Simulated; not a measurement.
## 2H-WS2 on NbC(111): work function and capacitance

How does 2H-WS2 on NbC(111) act as a gate dielectric or work-function layer?

Program: an electronic-structure code. Level of theory: plane-wave DFT, PBE-D3(BJ), built-in PAW. Results are calculated unless marked as measured.

### 1. The structure

The cell holds 7 atoms: 4 Nb and 3 C. Cell: a = 3.180 Å, b = 3.180 Å, c = 25.705 Å, α = 90.0°, β = 90.0°, γ = 120.0°. Vacuum lies along c.

### 2. The bare metal

The metal alone, strained to the film's lattice, gives the work function from which the change is counted. The dipole correction removes the false field that a one-sided slab makes across the periodic vacuum, so each face gets a flat vacuum level of its own.

The input, input.yaml:

```yaml
crystal:
  lattice:
    - [3.18, 0.0, 0.0]
    - [-1.59, 2.753960784, 0.0]
    - [0.0, 0.0, 25.7047841162]
  atoms:
    - { symbol: Nb, position: [0.66666667, 0.33333333, 0.3501293751] }
    - { symbol: C, position: [0.0, 0.0, 0.4000862501] }
    - { symbol: Nb, position: [0.33333333, 0.66666667, 0.450043125] }
    - { symbol: C, position: [0.66666667, 0.33333333, 0.5] }
    - { symbol: Nb, position: [0.0, 0.0, 0.549956875] }
    - { symbol: C, position: [0.33333333, 0.66666667, 0.5999137499] }
    - { symbol: Nb, position: [0.66666667, 0.33333333, 0.6498706249] }
kpoints:
  mp_grid: { grid: [12, 12, 1] }
hamiltonian:
  xc: pbe
  dispersion: d3bj
scf:
  occupations: { method: fermi_dirac, width: 0.1 }
  convergence: { dr2_threshold: 1.0e-09 }
efield:
  axis: 3
  dipole_correction: true
  ramp_position: 0.97
  ramp_width: 0.06
relax:
  f_tol: 0.01
  max_steps: 90
  constraints: [{ sites: [0, 1, 2] }]
output:
  write_potential: true
  write_density: true
  volumetric_format: npy
```

Launch:

```sh
$ dft run input.yaml --threads 4 --pin off --max-ram 12288MiB --backend cpu --events-out ev --progress --plain --runs-dir out
```

Numbers of over 12 decimals in the logs are rounded to 6 here.

Log:

```text
Engine: dft, aarch64-unknown-linux-gnu
Pseudopotentials: kind: paw
Pseudopotential: Nb, paw, valence charge 13, recommended cutoff 420 eV (normal), Nb.paw
Pseudopotential: C, paw, valence charge 4, recommended cutoff 420 eV (normal), C.paw
Functional definition: PBE
  parameter kappa = 0.804
  parameter beta = 0.066725
  exchange = pbe_x(kappa = kappa, mu = beta*pi^2/3)
  correlation = pbe_c(beta = beta)
Crystal: 7 atoms, lattice volume = 225.112 Å³
Basis set: ecut = 420 eV, 4405 PW (Γ), exchange–correlation on 48×48×360 points (8 copies of the dense FFT grid, shifted against one another)
Bands: 39, of which v1, the nominal top of the filled ones, is band 32 counted from 1 (31 counted from 0)
Symmetry: 6 space group operations
k-points: 19 of 144 (time reversal used)
Non-local potential: Nb, projectors of the file, l = 0: 3, l = 1: 2, l = 2: 2, l = 3: 1
Non-local potential: C, projectors of the file, l = 0: 2, l = 1: 2, l = 2: 1
PAW form: soft (Blöchl's): semilocal exchange-correlation on the pseudo side does not see the compensation charge
PAW one-centre angular grid: Nb, 590 points (default); XC on 64 Gauss nodes
PAW one-centre angular grid: C, 110 points (default); XC on 64 Gauss nodes
Initial density: superposition of atomic densities (neutral atoms: chi_scale 0, normalization atom), corrected by the library's trained network
Initial wavefunctions: pseudopotential atomic-orbital guess
Functional: x = pbe(κ = 0.804, μ = 0.219515), c = pbe(β = 0.066725)
SCF iter   1: F=—  HF=-18966.028489 eV  |F-HF|=—  |Δ(HF+E_count)|=         —  Δρ=5.17e-3  dr2=3.45e-1  ethr=1.77e-3  p=0.000 e·Å  D=7.17e-14 V/Å  ΔV_dip=-0.00 eV  dr2_dipole=1.96e-7  V_vac-E_F(+/−)=4.67/4.67 eV  ⟨swp⟩=7.1  Hψ=3451  notcnv=0
efield: sawtooth ramp at fractional position 0.9700 (set: `efield.ramp_position`, or a place that a band, a saddle search or an elastic batch's reference lends), width 0.0600; the density the first Hamiltonian is built on has a dipole p = 0.000 e·Å; the dipole correction subtracts the counter field D = 7.17e-14 V/Å, which shifts the + side's vacuum level by -0.00 eV against the − side's; the planar-averaged density in the ramp window peaks in size at 2.1e-5 e/Å³
preconditioner: auto → LDOS  [metal: Δε(μ)=0.068 eV  Ē_g=6.319 eV  σ=0.100 eV  W_gap=0.17  n_scr=18 (ndim 8)  ℏωp=14.0 eV  f_vac=0.539  D(μ)=3.50/eV (n_scr^D=12)  β→1.0]
SCF iter   2: F=—  HF=-18966.031808 eV  |F-HF|=—  |Δ(HF+E_count)|=   3.32e-3  Δρ=5.01e-3  dr2=4.62e-1  ethr=5.39e-4  p=0.000 e·Å  D=1.44e-5 V/Å  ΔV_dip=-0.00 eV  dr2_dipole=1.61e-8  V_vac-E_F(+/−)=4.56/4.56 eV  ⟨swp⟩=2.2  Hψ=1248  notcnv=0
SCF iter   3: F=—  HF=-18966.001776 eV  |F-HF|=—  |Δ(HF+E_count)|=   3.00e-2  Δρ=1.02e-3  dr2=5.66e-3  ethr=5.39e-4  p=0.000 e·Å  D=9.66e-6 V/Å  ΔV_dip=-0.00 eV  dr2_dipole=3.38e-8  V_vac-E_F(+/−)=4.58/4.58 eV  ⟨swp⟩=2.2  Hψ=1084  notcnv=0
SCF iter   4: F=—  HF=-18966.001726 eV  |F-HF|=—  |Δ(HF+E_count)|=   4.95e-5  Δρ=7.11e-4  dr2=2.24e-3  ethr=8.85e-6  p=0.000 e·Å  D=3.24e-6 V/Å  ΔV_dip=-0.00 eV  dr2_dipole=7.34e-9  V_vac-E_F(+/−)=4.55/4.55 eV  ⟨swp⟩=2.9  Hψ=1263  notcnv=0
SCF iter   5: F=—  HF=-18966.001356 eV  |F-HF|=—  |Δ(HF+E_count)|=   3.70e-4  Δρ=1.88e-4  dr2=1.50e-4  ethr=3.51e-6  p=0.000 e·Å  D=1.98e-6 V/Å  ΔV_dip=-0.00 eV  dr2_dipole=1.53e-9  V_vac-E_F(+/−)=4.53/4.53 eV  ⟨swp⟩=2.1  Hψ=1056  notcnv=0
SCF iter   6: F=—  HF=-18966.001388 eV  |F-HF|=—  |Δ(HF+E_count)|=   3.17e-5  Δρ=1.25e-4  dr2=6.51e-5  ethr=2.34e-7  p=0.000 e·Å  D=2.04e-6 V/Å  ΔV_dip=-0.00 eV  dr2_dipole=4.69e-10  V_vac-E_F(+/−)=4.51/4.51 eV  ⟨swp⟩=3.2  Hψ=1315  notcnv=0
SCF iter   7: F=—  HF=-18966.001405 eV  |F-HF|=—  |Δ(HF+E_count)|=   1.68e-5  Δρ=3.74e-5  dr2=6.40e-6  ethr=1.02e-7  p=0.000 e·Å  D=1.25e-6 V/Å  ΔV_dip=-0.00 eV  dr2_dipole=3.74e-10  V_vac-E_F(+/−)=4.50/4.50 eV  ⟨swp⟩=2.1  Hψ=1041  notcnv=0
SCF iter   8: F=—  HF=-18966.001401 eV  |F-HF|=—  |Δ(HF+E_count)|=   3.56e-6  Δρ=1.88e-5  dr2=1.86e-6  ethr=1.00e-8  p=0.000 e·Å  D=5.04e-7 V/Å  ΔV_dip=-0.00 eV  dr2_dipole=1.90e-12  V_vac-E_F(+/−)=4.50/4.50 eV  ⟨swp⟩=2.5  Hψ=1334  notcnv=0
SCF iter   9: F=—  HF=-18966.001238 eV  |F-HF|=—  |Δ(HF+E_count)|=   1.63e-4  Δρ=6.45e-6  dr2=1.15e-7  ethr=2.91e-9  p=0.000 e·Å  D=3.23e-7 V/Å  ΔV_dip=-0.00 eV  dr2_dipole=3.01e-13  V_vac-E_F(+/−)=4.50/4.50 eV  ⟨swp⟩=2.8  Hψ=1437  notcnv=0
SCF iter  10: F=—  HF=-18966.001238 eV  |F-HF|=—  |Δ(HF+E_count)|=   2.30e-7  Δρ=1.89e-6  dr2=6.89e-9  ethr=1.80e-10  p=0.000 e·Å  D=1.05e-7 V/Å  ΔV_dip=-0.00 eV  dr2_dipole=1.97e-12  V_vac-E_F(+/−)=4.50/4.50 eV  ⟨swp⟩=3.1  Hψ=1258  notcnv=0
SCF iter  11: F=-18966.001238 eV  HF=-18966.001238 eV  |F-HF|=1.81e-9  |Δ(HF+E_count)|=   2.95e-8  Δρ=4.70e-7  dr2=6.61e-10  ethr=1.56e-12  p=0.000 e·Å  D=2.85e-8 V/Å  ΔV_dip=-0.00 eV  dr2_dipole=1.19e-12  V_vac-E_F(+/−)=4.50/4.50 eV  ⟨swp⟩=10.4  Hψ=5318  notcnv=0
SCF 1 converged in 11 iterations: F = -18966.001238 eV  dr2 = 6.61e-10
  greatest PAW one-centre occupation: 0.998 electrons in one spin orbital (limit 2), on the Nb atom at site 4 (counted from 0), in its partial waves of l = 0
relax step   1: F+E_penalty+E_count = -18966.00123849 eV  Δ(F+E_penalty+E_count) = +0.000e0 eV  max|allowed force component| = 2.200e0 eV/Å  Δτ_max = 0.0000 Å  (11 SCF iters, accepted)
Initial density: handed on by an earlier stage of this run
Initial wavefunctions: those handed on with the density
iter 1 solved again at ethr=2.83e-3 eV; its pass at ethr=3.10e-3 eV (dr2=1.81e0 eV) is discarded
SCF iter   1: F=—  HF=-18966.229758 eV  |F-HF|=—  |Δ(HF+E_count)|=         —  Δρ=1.23e-2  dr2=1.88e0  ethr=2.83e-3  p=0.000 e·Å  D=6.35e-8 V/Å  ΔV_dip=-0.00 eV  dr2_dipole=1.92e-1  V_vac-E_F(+/−)=4.61/4.61 eV  ⟨swp⟩=1.0  Hψ=2904  notcnv=0
efield: sawtooth ramp at fractional position 0.9700 (set: `efield.ramp_position`, or a place that a band, a saddle search or an elastic batch's reference lends), width 0.0600; the density the first Hamiltonian is built on has a dipole p = 0.000 e·Å; the dipole correction subtracts the counter field D = 6.35e-8 V/Å, which shifts the + side's vacuum level by -0.00 eV against the − side's; the planar-averaged density in the ramp window peaks in size at 4.1e-7 e/Å³
preconditioner: auto → LDOS  [metal: Δε(μ)=0.041 eV  Ē_g=6.447 eV  σ=0.100 eV  W_gap=0.10  n_scr=18 (ndim 8)  ℏωp=14.0 eV  f_vac=0.549  D(μ)=3.52/eV (n_scr^D=12)  β→1.0]
[...]
SCF iter  11: F=—  HF=-18966.202816 eV  |F-HF|=—  |Δ(HF+E_count)|=   4.04e-9  Δρ=8.77e-7  dr2=4.15e-9  ethr=1.38e-11  p=0.005 e·Å  D=3.71e-3 V/Å  ΔV_dip=-0.10 eV  dr2_dipole=8.78e-11  V_vac-E_F(+/−)=4.39/4.48 eV  ⟨swp⟩=2.5  Hψ=1137  notcnv=0
SCF iter  12: F=—  HF=-18966.202816 eV  |F-HF|=—  |Δ(HF+E_count)|=  4.73e-10  Δρ=3.66e-7  dr2=1.19e-9  ethr=6.49e-12  p=0.005 e·Å  D=3.71e-3 V/Å  ΔV_dip=-0.10 eV  dr2_dipole=1.05e-11  V_vac-E_F(+/−)=4.39/4.48 eV  ⟨swp⟩=2.2  Hψ=1067  notcnv=0
SCF iter  13: F=-18966.202816 eV  HF=-18966.202816 eV  |F-HF|=4.00e-11  |Δ(HF+E_count)|=  4.66e-10  Δρ=1.01e-7  dr2=7.19e-11  ethr=1.56e-12  p=0.005 e·Å  D=3.71e-3 V/Å  ΔV_dip=-0.10 eV  dr2_dipole=2.06e-13  V_vac-E_F(+/−)=4.39/4.48 eV  ⟨swp⟩=9.0  Hψ=4488  notcnv=0
SCF 3 converged in 13 iterations: F = -18966.202816 eV  dr2 = 7.19e-11
relax step   3: F+E_penalty+E_count = -18966.20281610 eV  Δ(F+E_penalty+E_count) = -1.023e-1 eV  max|allowed force component| = 3.851e-1 eV/Å  Δτ_max = 0.0837 Å  (13 SCF iters, accepted)
[...]
relax step   4: F+E_penalty+E_count = -18966.20896174 eV  Δ(F+E_penalty+E_count) = -6.146e-3 eV  max|allowed force component| = 1.053e-1 eV/Å  Δτ_max = 0.0257 Å  (10 SCF iters, accepted)
SCF iter   1: F=—  HF=-18966.209665 eV  |F-HF|=—  |Δ(HF+E_count)|=         —  Δρ=3.19e-4  dr2=3.78e-4  ethr=4.50e-6  p=0.006 e·Å  D=4.46e-3 V/Å  ΔV_dip=-0.11 eV  dr2_dipole=9.50e-7  V_vac-E_F(+/−)=4.38/4.50 eV  ⟨swp⟩=2.0  Hψ=1346  notcnv=0
efield: sawtooth ramp at fractional position 0.9700 (set: `efield.ramp_position`, or a place that a band, a saddle search or an elastic batch's reference lends), width 0.0600; the density the first Hamiltonian is built on has a dipole p = 0.006 e·Å; the dipole correction subtracts the counter field D = 4.46e-3 V/Å, which shifts the + side's vacuum level by -0.11 eV against the − side's; the planar-averaged density in the ramp window peaks in size at 6.6e-7 e/Å³
preconditioner: auto → LDOS  [metal: Δε(μ)=0.053 eV  Ē_g=6.353 eV  σ=0.100 eV  W_gap=0.13  n_scr=18 (ndim 8)  ℏωp=14.0 eV  f_vac=0.545  D(μ)=3.52/eV (n_scr^D=12)  β→1.0]
SCF iter   2: F=—  HF=-18966.209668 eV  |F-HF|=—  |Δ(HF+E_count)|=   3.03e-6  Δρ=2.89e-4  dr2=4.92e-4  ethr=5.90e-7  p=0.005 e·Å  D=4.36e-3 V/Å  ΔV_dip=-0.11 eV  dr2_dipole=4.23e-6  V_vac-E_F(+/−)=4.38/4.49 eV  ⟨swp⟩=2.8  Hψ=1264  notcnv=0
SCF iter   3: F=—  HF=-18966.209591 eV  |F-HF|=—  |Δ(HF+E_count)|=   7.70e-5  Δρ=6.79e-5  dr2=2.65e-5  ethr=5.90e-7  p=0.005 e·Å  D=4.38e-3 V/Å  ΔV_dip=-0.11 eV  dr2_dipole=3.59e-6  V_vac-E_F(+/−)=4.38/4.49 eV  ⟨swp⟩=2.2  Hψ=1054  notcnv=0
SCF iter   4: F=—  HF=-18966.209588 eV  |F-HF|=—  |Δ(HF+E_count)|=   3.57e-6  Δρ=1.71e-5  dr2=1.39e-6  ethr=4.14e-8  p=0.005 e·Å  D=4.37e-3 V/Å  ΔV_dip=-0.11 eV  dr2_dipole=3.52e-7  V_vac-E_F(+/−)=4.38/4.49 eV  ⟨swp⟩=2.9  Hψ=1208  notcnv=0
SCF iter   5: F=—  HF=-18966.209425 eV  |F-HF|=—  |Δ(HF+E_count)|=   1.63e-4  Δρ=7.12e-6  dr2=3.41e-7  ethr=2.17e-9  p=0.005 e·Å  D=4.37e-3 V/Å  ΔV_dip=-0.11 eV  dr2_dipole=4.11e-10  V_vac-E_F(+/−)=4.38/4.49 eV  ⟨swp⟩=2.5  Hψ=1141  notcnv=0
SCF iter   6: F=—  HF=-18966.209425 eV  |F-HF|=—  |Δ(HF+E_count)|=   1.08e-8  Δρ=2.06e-6  dr2=1.44e-8  ethr=5.32e-10  p=0.005 e·Å  D=4.37e-3 V/Å  ΔV_dip=-0.11 eV  dr2_dipole=3.13e-10  V_vac-E_F(+/−)=4.38/4.49 eV  ⟨swp⟩=2.2  Hψ=1034  notcnv=0
SCF iter   7: F=—  HF=-18966.209425 eV  |F-HF|=—  |Δ(HF+E_count)|=   1.89e-8  Δρ=1.12e-6  dr2=6.21e-9  ethr=2.26e-11  p=0.005 e·Å  D=4.37e-3 V/Å  ΔV_dip=-0.11 eV  dr2_dipole=5.03e-11  V_vac-E_F(+/−)=4.38/4.49 eV  ⟨swp⟩=3.1  Hψ=1576  notcnv=0
SCF iter   8: F=-18966.209425 eV  HF=-18966.209425 eV  |F-HF|=2.66e-10  |Δ(HF+E_count)|=   2.58e-9  Δρ=3.76e-7  dr2=7.69e-10  ethr=1.56e-12  p=0.005 e·Å  D=4.37e-3 V/Å  ΔV_dip=-0.11 eV  dr2_dipole=1.03e-10  V_vac-E_F(+/−)=4.38/4.49 eV  ⟨swp⟩=7.5  Hψ=5277  notcnv=0
SCF 5 converged in 8 iterations: F = -18966.209425 eV  dr2 = 7.69e-10
relax step   5: F+E_penalty+E_count = -18966.20942471 eV  Δ(F+E_penalty+E_count) = -4.630e-4 eV  max|allowed force component| = 3.960e-3 eV/Å  Δτ_max = 0.0045 Å  (8 SCF iters, accepted)
NSCF: frozen V_eff on 19 k-points
the band table was solved once a step of the walk had ended and its energy, with any forces and stress, was formed, with the checks that follow a solve (3265 applications of the Hamiltonian). They found nothing against the state; the energy, forces and stress were not computed again (output.eigenvalues in the input reference)
WARN: The output density's exchange-correlation potential varies sharply where the density is thin. Do not read a vacuum level from v_tot or v_xc, or from such a field of the output density. On a cell that repeats whose density bears no net charge and no dipole along the vacuum's axis use v_es (v_loc + v_h of the components); under efield.dipole_correction with no amplitude use v_es + v_field, which holds any externa [...]
SCF converged after 8 iterations
Free energy (F): -18966.209425 eV
Harris-Foulkes:  -18966.209425 eV  (|F-HF|=2.66e-10)
Internal energy: -18966.093268 eV  (E = F + TS)
E sigma→0 (E₀):  -18966.151346 eV
Entropy (-TS):   -0.116157 eV (-16.594 meV/atom)
Fermi energy:    4.345996 eV
Dipole field:    D = 0.004380 V/Å  (p = 0.005449 e·Å, saw-weighted, corrected)
Work function:   Φ+ = 4.3811 eV   Φ− = 4.4937 eV
Levels:          The Fermi level and band energies are counted from a zero that moves with the ramp; work functions are not
--- Per-component energies (eV) ---
  E_band       = -1071.698036
  E_kinetic    = 1837.547134
  E_local      = -74693.640443  (includes V_loc(G=0)·N_el)
  E_nonlocal   = 552.486954
  E_hartree    = 36353.346010
  E_xc         = -845.982887
  E_vxc        = -1030.090489  (∫ρ·V_xc dr)
  E_paw        = -12587.283194  (= ΣΔE_a)
  E_vpaw       = -444.693705  (= ΣTr[D̂ρ^β])
  E_aug_tail   = 0.000050  (compensation charges beyond the density's cutoff)
  E_efield     = 0.000012  (sawtooth field / dipole correction)
  E_vefield    = 0.003243  (∫n·V_field dr)
  E_ewald      = 30420.227947
  E_disp       = -2.794853  (pairwise vdW)
  E_smearing   = -0.116157  (= −TS)
  E_closure    = -0.000000  (closes the sum)
  Σ components = -18966.209425   (vs F -18966.209425, Δ=0.00e0)
--- Forces (eV/Å), atoms counted from 1 ---
  atom   1  Nb     0.00000000    -0.00000000     2.04461063
  atom   2  C     -0.00000000     0.00000000    -1.30509359
  atom   3  Nb    -0.00000000     0.00000000    -0.73415303
  atom   4  C      0.00000000    -0.00000000    -0.00396000
  atom   5  Nb     0.00000000    -0.00000000    -0.00134844
  atom   6  C      0.00000000    -0.00000000    -0.00085962
  atom   7  Nb     0.00000000     0.00000000     0.00078390
  max |Σ_I F_I| component: 2.01e-5 eV/Å
--- Band table (eV; the first three rows and the last of 19) ---
  k-point 0: bands = [... 28 lower, 3.2519, 3.4578, 3.4578, 3.8145, 3.9181, 4.5212, 4.5212, 5.0673, ... 3 higher]
  k-point 1: bands = [... 28 lower, 3.1068, 3.4064, 3.6418, 3.8085, 3.9449, 4.4272, 4.5312, 4.8719, ... 3 higher]
  k-point 2: bands = [... 28 lower, 2.5215, 3.4223, 3.5784, 3.9239, 4.1284, 4.4911, 4.7923, 4.9985, ... 3 higher]
  k-point 18: bands = [... 28 lower, 3.4980, 3.6936, 3.9446, 3.9481, 5.2351, 5.9012, 6.0160, 6.0317, ... 3 higher]
--- Relaxed structure (5 steps of the walk, 5 accepted, 0 SCFs on fresh bases) ---
  F+E_penalty+E_count = -18966.20942471 eV   max|allowed force component| = 3.960e-3 eV/Å
  atoms:
    - { symbol: Nb, position: [0.666667, 0.333333, 0.350129] }
    - { symbol: C, position: [5.2112509285377527e-17, 5.286776313154905e-17, 0.400086] }
    - { symbol: Nb, position: [0.333333, 0.666667, 0.450043] }
    - { symbol: C, position: [0.666667, 0.333333, 0.500498] }
    - { symbol: Nb, position: [5.3263483343673953e-17, 5.2867763131547803e-17, 0.551239] }
    - { symbol: C, position: [0.333333, 0.666667, 0.602602] }
    - { symbol: Nb, position: [0.666667, 0.333333, 0.645409] }
```

It took 23 s on 4 threads of Arm Neoverse V1, shared host; peak memory 0.56 GiB; 89 s of CPU time.

The steps of the relaxation:

```tsv
step	energy less that of the first step (eV)	largest force component (eV/Å)
1	0.0000	2.1997
2	-0.0993	1.7593
3	-0.2016	0.3851
4	-0.2077	0.1053
5	-0.2082	0.0040
```

Forces are held to the 6 operations that the run works with; a distortion that breaks them can't arise in this run.

The atoms that moved most (Å):

```tsv
atom	dx	dy	dz	length
Nb7	0.000	0.000	-0.115	0.115
C6	0.000	0.000	0.069	0.069
Nb5	0.000	0.000	0.033	0.033
C4	0.000	0.000	0.013	0.013
```

The relaxed structure:

```cif
data_structure
_symmetry_space_group_name_H-M 'P 1'
_symmetry_Int_Tables_number 1
_cell_length_a 3.1800
_cell_length_b 3.1800
_cell_length_c 25.7048
_cell_angle_alpha 90.000
_cell_angle_beta 90.000
_cell_angle_gamma 120.000
_cell_volume 225.11
loop_
_atom_site_label
_atom_site_type_symbol
_atom_site_fract_x
_atom_site_fract_y
_atom_site_fract_z
_atom_site_occupancy
Nb1 Nb 0.66667 0.33333 0.35013 1
C2 C 0.00000 0.00000 0.40009 1
Nb3 Nb 0.33333 0.66667 0.45004 1
C4 C 0.66667 0.33333 0.50050 1
Nb5 Nb 0.00000 0.00000 0.55124 1
C6 C 0.33333 0.66667 0.60260 1
Nb7 Nb 0.66667 0.33333 0.64541 1
```

Numbers from this step:

```yaml
energy_at_zero_smearing: -18966.1513 eV
work_function_upper_face: 4.381 eV
work_function_lower_face: 4.494 eV
dipole_along_the_normal: 0.005449 e·Å
step_between_the_vacuum_levels: -0.1126 eV
```

Running mean over 2.568 and then 6.476 Å of the planar mean; the ramp of the sawtooth is left out. Table of electron's electrostatic potential energy less the Fermi level by z:

```tsv
z (Å)	electron's electrostatic potential energy less the Fermi level (eV)
3.0	4.46
3.5	4.41
4.0	4.27
4.5	3.87
5.0	3.15
5.5	2.18
6.0	1.05
6.5	-0.199
7.0	-1.48
7.5	-2.77
8.0	-4.08
8.5	-5.38
9.0	-6.68
9.5	-7.95
10.0	-9.19
10.5	-10.3
11.0	-11.2
11.5	-11.8
12.0	-12.2
12.5	-12.4
13.0	-12.5
13.5	-12.4
14.0	-12.2
14.5	-11.7
15.0	-10.8
15.5	-9.74
16.0	-8.52
16.5	-7.27
17.0	-5.99
17.5	-4.70
18.0	-3.39
18.5	-2.03
19.0	-0.666
19.5	0.645
20.0	1.85
20.5	2.88
21.0	3.66
21.5	4.11
22.0	4.29
22.5	4.36
```

The relaxation took 5 steps and lowered the energy by 0.21 eV; the largest force on the free atoms ends at 0.0040 eV/Å.

The work function of the upper face is 4.38 eV.

(Part 1 of 5 ends here.)

[Logs are printed without paths, hosts, clocks, repeated set-up lines and the standing remarks that a program may print on its own settings, such as how far it seeks lower states.]

[Hosts, paths, dates, database ids (printed as entryN), source tags and the programs' standing remarks are cut or masked in the printed files.]

[Maps of the electrostatic potential energy from the program leave out the sawtooth potential of an applied field or a dipole correction, so their vacuum need not be flat; planar profiles and work functions include it.]
